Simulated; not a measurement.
# Bands, cutoff and cost in G0W0 for C3N4 (graphitic carbon nitride, triazine, flat)

Wanted: a G0W0 gap for C3N4 (graphitic carbon nitride, triazine, flat) that is converged in bands and cutoff, or an estimate of the limit.

Calculated with an electronic-structure code; G0W0 on PBE, plane waves, PAW; PAW set soft_1.

Most raw output is cut from this account.

## 1. Starting point

The cell holds 7 atoms: 3 C and 4 N. Cell: a = 4.782 Å, b = 4.782 Å, c = 23.200 Å, α = 90.0°, β = 90.0°, γ = 120.0°. Vacuum lies along c.

Coordinates:

```xyz
7
Lattice="4.7817 0.0000 0.0000 -2.3908 4.1410 0.0000 0.0000 0.0000 23.2000" Properties=species:S:1:pos:R:3
C    -1.1242    3.4920   11.6000
C     2.3908    1.2981   11.6000
C     1.1242    3.4920   11.6000
N     1.2203    0.6758   11.6000
N     0.0000    2.7894   11.6000
N     3.5614    0.6758   11.6000
N     2.3908    2.7607   11.6000
```

The structure was relaxed with PBE. The runs that relaxed it are not among those shown. The Coulomb interaction is cut off across the vacuum.

## 2. 89 empty bands, screening to 19.5 eV

Now the one-shot GW correction: screening in the RPA, then the self-energy of the levels asked for. This step takes PAW set soft_1 files.

Contents of input.yaml:

```yaml
crystal:
  lattice:
    - [4.7816677628, 0.0, 0.0]
    - [-2.3908338814, 4.141045755, 0.0]
    - [0.0, 0.0, 23.2]
  atoms:
    - { symbol: C, position: [0.1865246384, 0.8432623192, 0.5] }
    - { symbol: C, position: [0.6567376808, 0.3134753616, 0.5] }
    - { symbol: C, position: [0.6567376808, 0.8432623192, 0.5] }
    - { symbol: "N", position: [0.3368037031, 0.1631962969, 0.5] }
    - { symbol: "N", position: [0.3368037031, 0.6736074062, 0.5] }
    - { symbol: "N", position: [0.8263925938, 0.1631962969, 0.5] }
    - { symbol: "N", position: [0.8333333333, 0.6666666667, 0.5] }
  periodic: [true, true, false]
kpoints:
  mp_grid: { grid: [3, 3, 1] }
hamiltonian:
  xc: pbe
  pseudopotentials: { kind: paw, paw: { folder: soft_1 } }
scf:
  occupations: { method: fixed }
gw:
  n_empty_bands: 89
  ecut_chi: 19.5
  qp_bands: [v2, c2]
  qp_kpoints: band_edges
  screening: { model: contour_deformation }
```

The run is started by

```
> dft run input.yaml --threads 4 --pin off --max-ram 17510MiB --backend cpu --events-out ev --progress --plain --runs-dir out
```

It took 8.6 s on 4 threads of Arm Neoverse V1, shared host; peak memory 0.88 GiB.

This step gave:

```yaml
bands_summed: 105
plane_waves_in_the_screening_matrix: 95
q_points_in_the_mesh: 9
g0w0_gap_on_the_mesh: 4.994 eV
k_of_the_valence_top: 0, 0, 0
k_of_the_conduction_bottom: 0, 0, 0
starting_gap_on_the_mesh: 1.638 eV
z_at_the_valence_top: 0.7837
z_at_the_conduction_bottom: 0.8041
least_direct_g0w0_gap_on_the_computed_points: 4.994 eV
```

The gap on the mesh goes from 1.64 eV to 4.99 eV, a correction of +3.36 eV. The program marks an edge row as in doubt. Between the two edge states, bare exchange in place of the xc potential would open the gap by 9.79 eV, and correlation takes back 6.44 eV.

## 3. 254 empty bands, screening to 39 eV

Bands and screening cutoff are moved together, since each hides the error of the other.

input.yaml, as its differences from that of step 2:

```diff
@@ -22,4 +22,4 @@
 gw:
-  n_empty_bands: 89
-  ecut_chi: 19.5
+  n_empty_bands: 254
+  ecut_chi: 39.0
   qp_bands: [v2, c2]
```

Elapsed: 31 s, on 4 threads; peak memory 2 GiB.

Numbers from this step:

* bands summed: 270
* plane waves in the screening matrix: 269
* q-points in the mesh: 9
* G0W0 gap on the mesh: 4.384 eV
* k of the valence top: 0, 0, 0
* k of the conduction bottom: 0, 0, 0
* starting gap on the mesh: 1.638 eV
* Z at the valence top: 0.7627
* Z at the conduction bottom: 0.7882
* least direct G0W0 gap on the computed points: 4.384 eV

Against the run with 3×3×1 mesh, 89 empty bands, screening to 19.5 eV, PAW set soft_1 files, the gap moves by −0.61 eV.

## 4. 546 empty bands, screening to 65 eV

input.yaml, as its differences from that of step 3:

```diff
@@ -21,5 +21,6 @@
   occupations: { method: fixed }
+  convergence: { dr2_threshold: 1.0e-10 }
 gw:
-  n_empty_bands: 254
-  ecut_chi: 39.0
+  n_empty_bands: 546
+  ecut_chi: 65.0
   qp_bands: [v2, c2]
```

Elapsed: 1.8 min, on 4 threads; peak memory 4.6 GiB; 6.8 min of CPU time.

Numbers from this step:

```
bands summed                                 : 562
plane waves in the screening matrix          : 553
G0W0 gap on the mesh                         : 4.208 eV
k of the valence top                         : 0, 0, 0
k of the conduction bottom                   : 0, 0, 0
starting gap on the mesh                     : 1.638 eV
least direct G0W0 gap on the computed points : 4.208 eV
```

Against the run with 3×3×1 mesh, 254 empty bands, screening to 39 eV, PAW set soft_1 files, the gap moves by −0.18 eV.

## 5. 1004 empty bands, screening to 97.5 eV

input.yaml, as its differences from that of step 4:

```diff
@@ -21,6 +21,5 @@
   occupations: { method: fixed }
-  convergence: { dr2_threshold: 1.0e-10 }
 gw:
-  n_empty_bands: 546
-  ecut_chi: 65.0
+  n_empty_bands: 1004
+  ecut_chi: 97.5
   qp_bands: [v2, c2]
```

Run time: 6.2 min. Hardware: 4 threads; peak memory 11 GiB; 23 min of CPU time.

Numbers from this step:

* bands summed: 1020
* plane waves in the screening matrix: 985
* G0W0 gap on the mesh: 4.178 eV
* k of the valence top: 0, 0, 0
* k of the conduction bottom: 0, 0, 0
* starting gap on the mesh: 1.638 eV
* least direct G0W0 gap on the computed points: 4.178 eV

Against the run with 3×3×1 mesh, 546 empty bands, screening to 65 eV, PAW set soft_1 files, the gap moves by −0.03 eV.

## 6. Changing the k mesh: 6×6×1 mesh, 254 empty bands, screening to 39 eV, PAW set soft_1 files

Only the mesh changes. It samples the long-range screening, which converges on its own terms. Bands and cutoff differ from the step before, so it is read against an earlier run that matches them.

input.yaml, as its differences from that of step 5:

```diff
@@ -15,3 +15,3 @@
 kpoints:
-  mp_grid: { grid: [3, 3, 1] }
+  mp_grid: { grid: [6, 6, 1] }
 hamiltonian:
@@ -22,4 +22,4 @@
 gw:
-  n_empty_bands: 1004
-  ecut_chi: 97.5
+  n_empty_bands: 254
+  ecut_chi: 39.0
   qp_bands: [v2, c2]
```

Wall time 1.8 min (4 threads); peak memory 2.7 GiB.

This step gave:

```yaml
bands_summed: 270
plane_waves_in_the_screening_matrix: 269
g0w0_gap_on_the_mesh: 4.385 eV
k_of_the_valence_top: 0, 0, 0
k_of_the_conduction_bottom: 0, 0, 0
starting_gap_on_the_mesh: 1.639 eV
least_direct_g0w0_gap_on_the_computed_points: 4.385 eV
```

Against the run with 3×3×1 mesh, 254 empty bands, screening to 39 eV, PAW set soft_1 files, the gap moves by +0.001 eV.

## 7. Side by side

Times are wall times on 4 threads of Arm Neoverse V1, shared host. The host was busy with other work, so they are no guide to cost.

```
 mesh           files            frequency  bands summed  cutoff (eV)  start (eV)  G0W0 (eV)     time  host memory (GiB)
3×3×1  PAW set soft_1  contour deformation           105         19.5       1.638      4.994    8.6 s               0.88
3×3×1  PAW set soft_1  contour deformation           270           39       1.638      4.384     31 s                2.0
3×3×1  PAW set soft_1  contour deformation           562           65       1.638      4.208  1.8 min                4.6
3×3×1  PAW set soft_1  contour deformation          1020         97.5       1.638      4.178  6.2 min                 11
6×6×1  PAW set soft_1  contour deformation           270           39       1.639      4.385  1.8 min                2.7
```

The parts of the quasiparticle energy at the two band edges (eV; QP = start + Σx + Σc − Vxc):

```
       run               edge  start      Σx     Σc     Vxc     Z     QP
 105 bands        valence top  -4.52  -24.34   3.79  -19.49  0.78  -5.58
 105 bands  conduction bottom  -2.88  -10.39  -2.65  -15.33  0.80  -0.58
 270 bands        valence top  -4.52  -24.34   4.13  -19.49  0.76  -5.24
 270 bands  conduction bottom  -2.88  -10.39  -2.92  -15.33  0.79  -0.85
 562 bands        valence top  -4.52  -24.34   4.04  -19.49  0.76  -5.32
 562 bands  conduction bottom  -2.88  -10.39  -3.18  -15.33  0.78  -1.11
1020 bands        valence top  -4.52  -24.34   3.81  -19.49  0.75  -5.55
1020 bands  conduction bottom  -2.88  -10.39  -3.44  -15.33  0.77  -1.38
```

## 8. What came out

```yaml
105_bands_19p5_ev: 4.994 eV
270_bands_39_ev: 4.384 eV
562_bands_65_ev: 4.208 eV
1020_bands_97p5_ev: 4.178 eV
estimated_limit_in_bands_and_cutoff: 4.14 eV
mesh_and_start: 3×3×1, PBE
```

A line in one over the bands through the two highest rungs gives 4.14 eV, −0.04 eV from the top rung; the pair below gives 4.05 eV, so the series converges faster than that law. The rungs stand 0.85 eV (105 bands), 0.24 eV (270 bands), 0.07 eV (562 bands) and 0.04 eV (1020 bands) from it. From 105 to 1020 bands the gap moves by −0.82 eV while the time grows 43-fold. Σc changes by +0.02 eV at the valence top and −0.79 eV at the conduction bottom, so the conduction edge carries most of the change. On the 6×6×1 mesh in place of 3×3×1 the gap differs by +0.001 eV, of which +0.0002 eV is already in the start. The cheapest rung within 0.1 eV of this estimate is that with 562 bands (1.8 min). The mesh in the plane is coarse for a sheet; gap and any exciton binding can still move on denser ones.

[Paths, hosts, dates, memory and timing lines, banners, echoed tables and standing remarks are left out of the program output.]

[Logs are printed without paths, hosts, clocks, repeated set-up lines and the standing remarks that a program may print on its own settings, such as how far it seeks lower states.]

[Runs of the session that timed out or met a known fault of the program may be left out.]

[Cells called generated may have been cut or substituted from an entry of the Crystallography Open Database or the Materials Project.]

[Hosts, paths, dates, database ids (printed as entryN), source tags and the programs' standing remarks are cut or masked in the printed files.]
